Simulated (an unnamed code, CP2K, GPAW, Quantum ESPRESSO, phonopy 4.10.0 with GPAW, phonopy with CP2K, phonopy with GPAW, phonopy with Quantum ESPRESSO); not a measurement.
# Be3Sb (Pm-3m): modes at Γ in several programs, part 2 of 3

Wanted: relaxed cell and Γ modes of Be3Sb (Pm-3m), from more than one program.

Quantum ESPRESSO 7.5; DFT LDA, scalar-relativistic, plane waves, PseudoDojo norm-conserving pseudopotentials (first level; the others are named where they enter).

So far, highest optical zone-centre mode (no LO-TO term) (cm⁻¹): step 5 (force constants by phonopy, Quantum ESPRESSO LDA (own cell)) 338.

The structure was built from a prototype and need not be the compound's stable phase.

## (8) Force constants by phonopy, GPAW LDA (own cell)

Level of this step: DFT LDA, scalar-relativistic, plane waves, GPAW PAW setups (phonopy 4.10.0 with GPAW).

phonons.py reads:

```python
import numpy as np
import phonopy

ph = phonopy.load('phonopy_disp.yaml', produce_fc=False, is_nac=False)
f = np.load('forces.npy')
ph.forces = f - f.mean(axis=1, keepdims=True)
ph.produce_force_constants()
ph.symmetrize_force_constants()
ph.run_qpoints([[0, 0, 0]])
print('THz', np.round(ph.qpoints.frequencies[0], 3))
ph.set_irreps([0, 0, 0], degeneracy_tolerance=0.05)
ph.show_irreps()
```

Command:

```bash
$ python phonons.py
```

Output:

```text
THz [-6.808 -6.808 -6.808 -0.     0.     0.     5.886  5.886  5.886 10.056
 10.056 10.056]

-------------------------------
  Irreducible representations
-------------------------------
q-point: [0. 0. 0.]
Point group: m-3m
Point group at q-point: m-3m

Original rotation matrices:

     1         2         3         4         5         6
 --------  --------  --------  --------  --------  --------
  1  0  0  -1  0  0   0 -1  0   0  1  0  -1  0  0   1  0  0
  0  1  0   0 -1  0   1  0  0  -1  0  0   0 -1  0   0  1  0
  0  0  1   0  0 -1   0  0  1   0  0 -1   0  0  1   0  0 -1

     7         8         9        10        11        12
 --------  --------  --------  --------  --------  --------
  0  1  0   0 -1  0   1  0  0  -1  0  0   0 -1  0   0  1  0
 -1  0  0   1  0  0   0 -1  0   0  1  0  -1  0  0   1  0  0
  0  0  1   0  0 -1   0  0 -1   0  0  1   0  0 -1   0  0  1

    13        14        15        16        17        18
 --------  --------  --------  --------  --------  --------
 -1  0  0   1  0  0   0  1  0   0 -1  0   0  0  1   0  0 -1
  0  1  0   0 -1  0   1  0  0  -1  0  0   1  0  0  -1  0  0
  0  0 -1   0  0  1   0  0 -1   0  0  1   0  1  0   0 -1  0

    19        20        21        22        23        24
 --------  --------  --------  --------  --------  --------
  0  0  1   0  0 -1   0  0  1   0  0 -1   0  0  1   0  0 -1
  0 -1  0   0  1  0  -1  0  0   1  0  0   0  1  0   0 -1  0
  1  0  0  -1  0  0   0 -1  0   0  1  0  -1  0  0   1  0  0

    25        26        27        28        29        30
 --------  --------  --------  --------  --------  --------
  0  0 -1   0  0  1   0  0 -1   0  0  1   0  0 -1   0  0  1
  1  0  0  -1  0  0   0 -1  0   0  1  0  -1  0  0   1  0  0
  0 -1  0   0  1  0  -1  0  0   1  0  0   0  1  0   0 -1  0

    31        32        33        34        35        36
 --------  --------  --------  --------  --------  --------
  0  0 -1   0  0  1   0  1  0   0 -1  0   1  0  0  -1  0  0
[...]
37        38        39        40        41        42
 --------  --------  --------  --------  --------  --------
[...]
43        44        45        46        47        48
 --------  --------  --------  --------  --------  --------
[...]
Transformation matrix:

 1.000  0.000  0.000
 0.000  1.000  0.000
 0.000  0.000  1.000

Rotation matrices after transformation matrix:

     E         i        C4        S4       C4^2       sgh
 --------  --------  --------  --------  --------  --------
[...]
C4        S4       C4^2       sgh       C2        sgd
 --------  --------  --------  --------  --------  --------
[...]
C4^2       sgh       C2        sgd       C3        S6
 --------  --------  --------  --------  --------  --------
[...]
C2        sgd       C3        S6        C4        S4
 --------  --------  --------  --------  --------  --------
[...]
C3        S6        C2        sgd       C3        S6
 --------  --------  --------  --------  --------  --------
[...]
C4        S4        C3        S6        C4        S4
 --------  --------  --------  --------  --------  --------
[...]
0  1  0   0 -1  0   0  0  1   0  0 -1   0  0  1   0  0 -1
  1  0  0  -1  0  0   1  0  0  -1  0  0   0 -1  0   0  1  0

    C3        S6        C2        sgd       C3        S6
 --------  --------  --------  --------  --------  --------
  0 -1  0   0  1  0  -1  0  0   1  0  0   0 -1  0   0  1  0
  0  0  1   0  0 -1   0  0  1   0  0 -1   0  0 -1   0  0  1
 -1  0  0   1  0  0   0  1  0   0 -1  0   1  0  0  -1  0  0

    C2        sgd       C3        S6        C4        S4
 --------  --------  --------  --------  --------  --------
 -1  0  0   1  0  0   0  1  0   0 -1  0   1  0  0  -1  0  0
  0  0 -1   0  0  1   0  0 -1   0  0  1   0  0 -1   0  0  1
  0 -1  0   0  1  0  -1  0  0   1  0  0   0  1  0   0 -1  0

Character table:

  1 (  -6.808): T1u
    ( 3,   0.0) ( 3, 180.0) ( 1,   0.0) ( 1, 180.0) ( 1, 180.0) ( 1,   0.0)
    ( 1,   0.0) ( 1, 180.0) ( 1, 180.0) ( 1,   0.0) ( 1, 180.0) ( 1,   0.0)
    ( 1, 180.0) ( 1,   0.0) ( 1, 180.0) ( 1,   0.0) ( 0,   0.0) ( 0,   0.0)
    ( 1, 180.0) ( 1,   0.0) ( 0,   0.0) ( 0,   0.0) ( 1,   0.0) ( 1, 180.0)
    ( 0,   0.0) ( 0,   0.0) ( 1, 180.0) ( 1,   0.0) ( 0,   0.0) ( 0,   0.0)
    ( 1,   0.0) ( 1, 180.0) ( 0,   0.0) ( 0,   0.0) ( 1,   0.0) ( 1, 180.0)
    ( 0,   0.0) ( 0,   0.0) ( 1, 180.0) ( 1,   0.0) ( 0,   0.0) ( 0,   0.0)
    ( 1, 180.0) ( 1,   0.0) ( 0,   0.0) ( 0,   0.0) ( 1,   0.0) ( 1, 180.0)

  4 (  -0.000): T1u
    ( 3,   0.0) ( 3, 180.0) ( 1,   0.0) ( 1, 180.0) ( 1, 180.0) ( 1,   0.0)
    ( 1,   0.0) ( 1, 180.0) ( 1, 180.0) ( 1,   0.0) ( 1, 180.0) ( 1,   0.0)
    ( 1, 180.0) ( 1,   0.0) ( 1, 180.0) ( 1,   0.0) ( 0,   0.0) ( 0,   0.0)
    ( 1, 180.0) ( 1,   0.0) ( 0,   0.0) ( 0,   0.0) ( 1,   0.0) ( 1, 180.0)
    ( 0,   0.0) ( 0,   0.0) ( 1, 180.0) ( 1,   0.0) ( 0,   0.0) ( 0,   0.0)
    ( 1,   0.0) ( 1, 180.0) ( 0,   0.0) ( 0,   0.0) ( 1,   0.0) ( 1, 180.0)
    ( 0,   0.0) ( 0,   0.0) ( 1, 180.0) ( 1,   0.0) ( 0,   0.0) ( 0,   0.0)
    ( 1, 180.0) ( 1,   0.0) ( 0,   0.0) ( 0,   0.0) ( 1,   0.0) ( 1, 180.0)

  7 (   5.886): T2u
[...]
10 (  10.056): T1u
    ( 3,   0.0) ( 3, 180.0) ( 1,   0.0) ( 1, 180.0) ( 1, 180.0) ( 1,   0.0)
    ( 1,   0.0) ( 1, 180.0) ( 1, 180.0) ( 1,   0.0) ( 1, 180.0) ( 1,   0.0)
    ( 1, 180.0) ( 1,   0.0) ( 1, 180.0) ( 1,   0.0) ( 0,   0.0) ( 0,   0.0)
    ( 1, 180.0) ( 1,   0.0) ( 0,   0.0) ( 0,   0.0) ( 1,   0.0) ( 1, 180.0)
    ( 0,   0.0) ( 0,   0.0) ( 1, 180.0) ( 1,   0.0) ( 0,   0.0) ( 0,   0.0)
    ( 1,   0.0) ( 1, 180.0) ( 0,   0.0) ( 0,   0.0) ( 1,   0.0) ( 1, 180.0)
    ( 0,   0.0) ( 0,   0.0) ( 1, 180.0) ( 1,   0.0) ( 0,   0.0) ( 0,   0.0)
    ( 1, 180.0) ( 1,   0.0) ( 0,   0.0) ( 0,   0.0) ( 1,   0.0) ( 1, 180.0)
```

Numbers from this step:

- highest optical zone-centre mode (no LO-TO term): 335.4 cm⁻¹
- lowest optical zone-centre mode: -227.1 cm⁻¹

No LO-TO term; unit eigenvectors of the mass-weighted matrix. Modes at Γ, with each element's share of the kinetic energy (negative means imaginary):

```tsv
mode	frequency (cm⁻¹)	symmetry	Sb %	Be %
1	-227.1	T1u	5	95
2	-227.1	T1u	5	95
3	-227.1	T1u	5	95
4	0.0	T1u	82	18
5	0.0	T1u	82	18
6	0.0	T1u	82	18
7	196.3	T2u	0	100
8	196.3	T2u	0	100
9	196.3	T2u	0	100
10	335.4	T1u	13	87
11	335.4	T1u	13	87
12	335.4	T1u	13	87
```

The highest optical mode goes from 337.7 cm⁻¹ in the first level to 335.4 cm⁻¹, in a cell 0.2 % larger, which alone would push it that way.

## (9) Side by side: Quantum ESPRESSO LDA PseudoDojo 76 (own cell) and GPAW LDA 650 (own cell)

Both runs label their modes, so like is set beside like.

Worked out from the results:

```yaml
root_mean_square_difference: 3.11 cm⁻¹
largest_difference: 4.46 cm⁻¹
```

Optical modes, paired by symmetry label. Frequencies side by side, by row:

```tsv
q (reciprocal lattice)	mode	Quantum ESPRESSO LDA PseudoDojo 76 (own cell) (cm⁻¹)	GPAW LDA 650 (own cell) (cm⁻¹)
0 0 0	1	-229	-227.1
0 0 0	2	-229	-227.1
0 0 0	3	-229	-227.1
0 0 0	7	200.8	196.3
0 0 0	8	200.8	196.3
0 0 0	9	200.8	196.3
0 0 0	10	337.7	335.4
0 0 0	11	337.7	335.4
0 0 0	12	337.7	335.4
```

The largest difference on the solved modes is 4.5 cm⁻¹, 1.3 % of the first level's highest frequency, on a mode that goes from 201 to 196 cm⁻¹.

## (10) Displaced cells, GPAW LDA szp(dzp)

Atomic orbitals (szp(dzp)) on a grid make a smaller and less complete basis than plane waves.

This step: DFT LDA, scalar-relativistic, numerical atomic orbitals (szp(dzp)), GPAW PAW setups (GPAW 26.7.0).

forces.py reads:

```python
import os
import numpy as np
from ase.io import read, write
from gpaw import GPAW, FermiDirac
from glob import glob
from ase.parallel import parprint, world

def calculator(label):
    return GPAW(mode='lcao', basis='szp(dzp)', h=0.14, xc='LDA', kpts={'size': (12, 12, 12), 'gamma': True},
                occupations=FermiDirac(0.1), convergence={'density': 1e-7}, maxiter=200, txt=label + '.txt')

forces = []
for name in sorted(glob('POSCAR-*')):
    atoms = read(name, format='vasp')
    atoms.calc = calculator(name.replace('POSCAR', 'disp'))
    forces.append(atoms.get_forces())
    parprint(name, 'energy', round(atoms.get_potential_energy(), 6), 'eV  largest force', round(float(abs(forces[-1]).max()), 5), 'eV/A', flush=True)
if world.rank == 0:
    np.save('forces.npy', np.array(forces))
```

POSCAR reads:

```
Sb Be
 1.0000000000000000
     3.6904712000000002    0.0000000000000000    0.0000000000000000
     0.0000000000000000    3.6904712000000002    0.0000000000000000
     0.0000000000000000    0.0000000000000000    3.6904712000000002
 Sb  Be 
   1   3
Direct
  0.0000000000000000  0.0000000000000000  0.0000000000000000
  0.0000000000000000  0.4999999999999999  0.4999999999999999
  0.4999999999999999  0.0000000000000000  0.4999999999999999
  0.4999999999999999  0.4999999999999999  0.0000000000000000
```

displace.py reads:

```python
import phonopy
from phonopy.interface.calculator import read_crystal_structure, write_supercells_with_displacements

cell, info = read_crystal_structure('POSCAR', interface_mode='vasp')
ph = phonopy.Phonopy(cell, supercell_matrix=[1, 1, 1], primitive_matrix='P')
ph.generate_displacements(distance=0.01)
write_supercells_with_displacements('vasp', ph.supercell, ph.supercells_with_displacements)
ph.save('phonopy_disp.yaml')
print(len(ph.supercells_with_displacements), 'displaced supercells of', len(ph.supercell), 'atoms')
```

Command:

```bash
$ python displace.py
$ mpirun -n 4 gpaw python forces.py
```

Output:

```text
POSCAR-001 energy -12.17166 eV  largest force 0.0669 eV/A
POSCAR-002 energy -12.17194 eV  largest force 0.03204 eV/A
```

Worked out from the results:

```
net force left over, by displaced cell : 0.00138, 0.00257 eV/Å
```

The largest force components lie between 0.032 and 0.067 eV/Å.

## (11) Force constants by phonopy, GPAW LDA szp(dzp)

phonons.py is that of step 8.

Command:

```bash
$ python phonons.py
```

Output:

```text
THz [-5.964 -5.964 -5.964 -0.     0.     0.     7.685  7.685  7.685 12.767
 12.767 12.767]

-------------------------------
  Irreducible representations
-------------------------------
q-point: [0. 0. 0.]
Point group: m-3m
Point group at q-point: m-3m

Original rotation matrices:

     1         2         3         4         5         6
 --------  --------  --------  --------  --------  --------
  1  0  0  -1  0  0   0 -1  0   0  1  0  -1  0  0   1  0  0
  0  1  0   0 -1  0   1  0  0  -1  0  0   0 -1  0   0  1  0
  0  0  1   0  0 -1   0  0  1   0  0 -1   0  0  1   0  0 -1

     7         8         9        10        11        12
 --------  --------  --------  --------  --------  --------
[...]
13        14        15        16        17        18
 --------  --------  --------  --------  --------  --------
[...]
37        38        39        40        41        42
[...]
43        44        45        46        47        48
[...]
Transformation matrix:

 1.000  0.000  0.000
 0.000  1.000  0.000
 0.000  0.000  1.000
[...]
C4^2       sgh       C2        sgd       C3        S6
[...]
C2        sgd       C3        S6        C4        S4
[...]
C3        S6        C2        sgd       C3        S6
[...]
C4        S4        C3        S6        C4        S4
[...]
C3        S6        C2        sgd       C3        S6
 --------  --------  --------  --------  --------  --------
[...]
C2        sgd       C3        S6        C4        S4
 --------  --------  --------  --------  --------  --------
[...]
0  0 -1   0  0  1   0  0 -1   0  0  1   0  0 -1   0  0  1
  0 -1  0   0  1  0  -1  0  0   1  0  0   0  1  0   0 -1  0

Character table:

  1 (  -5.964): T1u
    ( 3,   0.0) ( 3, 180.0) ( 1,   0.0) ( 1, 180.0) ( 1, 180.0) ( 1,   0.0)
    ( 1,   0.0) ( 1, 180.0) ( 1, 180.0) ( 1,   0.0) ( 1, 180.0) ( 1,   0.0)
    ( 1, 180.0) ( 1,   0.0) ( 1, 180.0) ( 1,   0.0) ( 0,   0.0) ( 0,   0.0)
[...]
4 (  -0.000): T1u
[...]
7 (   7.685): T2u
[...]
10 (  12.767): T1u
[...]
( 0,   0.0) ( 0,   0.0) ( 1, 180.0) ( 1,   0.0) ( 0,   0.0) ( 0,   0.0)
    ( 1, 180.0) ( 1,   0.0) ( 0,   0.0) ( 0,   0.0) ( 1,   0.0) ( 1, 180.0)
```

Worked out from the results:

```yaml
highest_optical_zone_centre_mode_no_lo_to_term: 425.9 cm⁻¹
lowest_optical_zone_centre_mode: -198.9 cm⁻¹
```

No LO-TO term; unit eigenvectors of the mass-weighted matrix. Modes at Γ, with each element's share of the kinetic energy (negative means imaginary):

```tsv
mode	frequency (cm⁻¹)	symmetry	Sb %	Be %
1	-198.9	T1u	8	92
2	-198.9	T1u	8	92
3	-198.9	T1u	8	92
4	0.0	T1u	82	18
5	0.0	T1u	82	18
6	0.0	T1u	82	18
7	256.4	T2u	0	100
8	256.4	T2u	0	100
9	256.4	T2u	0	100
10	425.9	T1u	10	90
11	425.9	T1u	10	90
12	425.9	T1u	10	90
```

Displacements in mode 2 (-198.9 cm⁻¹), the largest set to 1:
```
Sb1  0.00  0.00 -0.08
Be2  0.01  0.00  0.05
Be3  0.00 -0.02  0.05
Be4  0.00  0.00  1.00
```

Displacements in mode 11 (425.9 cm⁻¹), the largest set to 1:
```
Sb1  0.00  0.05 -0.13
Be2  0.00 -0.40  1.00
Be3  0.00  0.10  1.00
Be4  0.00 -0.40 -0.25
```

The highest optical mode goes from 338 cm⁻¹ in the first level to 426 cm⁻¹ in the same cell.

## (12) Side by side: Quantum ESPRESSO LDA PseudoDojo 76 (own cell) and GPAW LDA szp(dzp)

Numbers from this step:

```yaml
root_mean_square_difference: 62.6 cm⁻¹
largest_difference: 88.12 cm⁻¹
```

Optical modes, paired by symmetry label. Frequencies side by side, by row:

```tsv
q (reciprocal lattice)	mode	Quantum ESPRESSO LDA PseudoDojo 76 (own cell) (cm⁻¹)	GPAW LDA szp(dzp) (cm⁻¹)
0 0 0	1	-229	-198.9
0 0 0	2	-229	-198.9
0 0 0	3	-229	-198.9
0 0 0	7	200.8	256.4
0 0 0	8	200.8	256.4
0 0 0	9	200.8	256.4
0 0 0	10	337.7	425.9
0 0 0	11	337.7	425.9
0 0 0	12	337.7	425.9
```

The largest difference on the solved modes is 88.1 cm⁻¹, 26 % of the first level's highest frequency, on a mode that goes from 338 to 426 cm⁻¹.

## (13) Displaced cells, CP2K GFN1-xTB

Extended tight binding keeps a minimal basis and fitted matrix elements, to save cost against DFT; its parameters were fitted to molecules.

This step: GFN1-xTB tight binding, periodic (CP2K 2026.2).

forces.py reads:

```python
import os
import numpy as np
from ase.io import read, write
from ase.calculators.cp2k import CP2K
from glob import glob

INP = '''&FORCE_EVAL
 &DFT
  &QS
   METHOD xTB
   EPS_DEFAULT 1E-12
   &XTB
    GFN_TYPE 1
    DO_EWALD T
    CHECK_ATOMIC_CHARGES F
   &END
  &END
  &POISSON
   &EWALD
    EWALD_TYPE SPME
    ALPHA 1.0
    GMAX 75
   &END
  &END
  &KPOINTS
   SCHEME MONKHORST-PACK 12 12 12
   GAMMA_CENTERED T
  &END
  &SCF
   EPS_SCF 1E-6
   SCF_GUESS ATOMIC
   ADDED_MOS 8
   &DIAGONALIZATION
   &END
   &MIXING
    METHOD BROYDEN_MIXING
    ALPHA 0.2
    NBUFFER 10
   &END
   &SMEAR
    METHOD FERMI_DIRAC
    ELECTRONIC_TEMPERATURE 1160
   &END
  &END
 &END
&END'''

def calculator(label):
    return CP2K(command='mpirun -n 4 cp2k.psmp -s', label=label, xc=None, basis_set=None, basis_set_file=None, potential_file=None,
                pseudo_potential=None, cutoff=None, max_scf=200, poisson_solver=None, stress_tensor=False, print_level='MEDIUM', inp=INP)

forces = []
for name in sorted(glob('POSCAR-*')):
    atoms = read(name, format='vasp')
    atoms.calc = calculator(name.replace('POSCAR', 'disp'))
    forces.append(atoms.get_forces())
    print(name, 'energy', round(atoms.get_potential_energy(), 6), 'eV  largest force', round(float(abs(forces[-1]).max()), 5), 'eV/A', flush=True)
    atoms.calc.close()
np.save('forces.npy', np.array(forces))
```

POSCAR is that of step 10.

displace.py: that of step 10 with these lines changed.

```diff
@@ -5,3 +5,3 @@
 ph = phonopy.Phonopy(cell, supercell_matrix=[1, 1, 1], primitive_matrix='P')
-ph.generate_displacements(distance=0.01)
+ph.generate_displacements(distance=0.03)
 write_supercells_with_displacements('vasp', ph.supercell, ph.supercells_with_displacements)
```

Command:

```bash
$ python displace.py
$ python forces.py
```

Output:

```text
POSCAR-001 energy -130.16699 eV  largest force 0.14988 eV/A
POSCAR-002 energy -130.170188 eV  largest force 0.09835 eV/A
```

Worked out from the results:

```yaml
net_force_left_over_by_displaced_cell: 0, 0 eV/Å
```

The largest force components lie between 0.098 and 0.15 eV/Å.

[end of part 2 of 3]

[Host names and launcher messages were left out of these logs when they were recorded.]

[Logs are printed without paths, hosts, clocks, repeated set-up lines and the standing remarks that a program may print on its own settings, such as how far it seeks lower states.]

[Hosts, paths, dates, database ids (printed as entryN), source tags and the programs' standing remarks are cut or masked in the printed files.]
